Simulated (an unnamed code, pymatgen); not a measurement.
**BiN, a series: As in place of N**

Space group Fm-3m (no. 225), a = 5.0834 Å.

| site | atom | x | y | z |
| --- | --- | --- | --- | --- |
| 4b | Bi | 1/2 | 0 | 0 |
| 4a | N | 0 | 0 | 0 |

The structure is made up (other elements in a known structure type) and was relaxed with DFT (PBEsol) in that symmetry; it need not be stable.

The pattern is calculated, not measured: kinematic powder X-ray diffraction, neutral independent atoms without anomalous dispersion, Lorentz-polarisation factor of an unpolarised beam without monochromator (pymatgen; no thermal factor).

Radiation: Cu Kα1 X-rays, λ = 1.54056 Å; lines of intensity 0.5 or more. Sites are counted in the order of the table. The series: As in place of N, at the fixed cell. At x = 0.3 the mixed sites hold 0.7 N, 0.3 As (multiplicity 4), and the other members scale with x.

The cell is held, so positions stay and only intensities move (strongest line of each pattern = 100). Lines of equal d are named together, the strongest family first.

```
2θ (°)      hkl  x = 0   0.05    0.2    0.3
 30.43      111  100.0  100.0  100.0  100.0
 35.28      200   67.2   71.5   86.2   97.8
 50.76      220   48.0   51.1   61.8   70.2
 60.34      311   47.1   47.1   47.2   47.2
 63.32      222   16.6   17.6   21.3   24.2
 74.62      400    7.8    8.3   10.1   11.4
 82.68      331   20.7   20.7   20.7   20.8
 85.32      420   22.9   24.3   29.4   33.4
 95.86      422   19.1   20.3   24.6   27.9
103.88  511+333   20.7   20.7   20.8   20.9
118.00      440    9.6   10.2   12.2   13.9
```

Among lines that reach an intensity of 2 and stay in both lists, at x = 0.3 220 rises most in proportion (48.0 to 70.2). Each list is scaled to its own strongest line, so a change of that line moves all others; ratios of lines are what counts.

The contrast between N and As is 26 electrons for X-rays and 2.78 fm for neutrons (9.36 and 6.58 fm).

The same ends with neutrons of λ = 1.909 Å (no thermal factor), 2θ from 10° to 150°, the lines of either list (24 at most); a dash means not among the strongest:

```csv
2θ (°),hkl,x = 0,0.3
37.96,111,0.2,-
44.12,200,63.5,63.5
64.16,220,69.4,69.4
77.03,311,0.2,-
81.15,222,34.4,34.4
97.37,400,22.3,22.3
109.86,331,0.2,-
114.22,420,86.7,86.7
133.81,422,100.0,100.0
```

Wall times in the study that this comes from, which may hold more runs than are used here (BiN), all on 4 threads of Arm Neoverse V1, shared host:

| program | run | level | atoms | k-mesh | cutoff | runs | wall time |
| --- | --- | --- | --- | --- | --- | --- | --- |
| pymatgen | X-ray powder pattern | – | – | – | – | 3 | 1.6 s each |
| pymatgen | neutron powder pattern | – | – | – | – | 2 | 1.6 s each |
| unnamed code | cell relaxation | PBEsol | 2 | 9×9×9 | 420 eV | 1 | 2.7 s |

[Logs are printed without paths, hosts, clocks, repeated set-up lines and the standing remarks that a program may print on its own settings, such as how far it seeks lower states.]

[A formula made up here can match a known compound.]
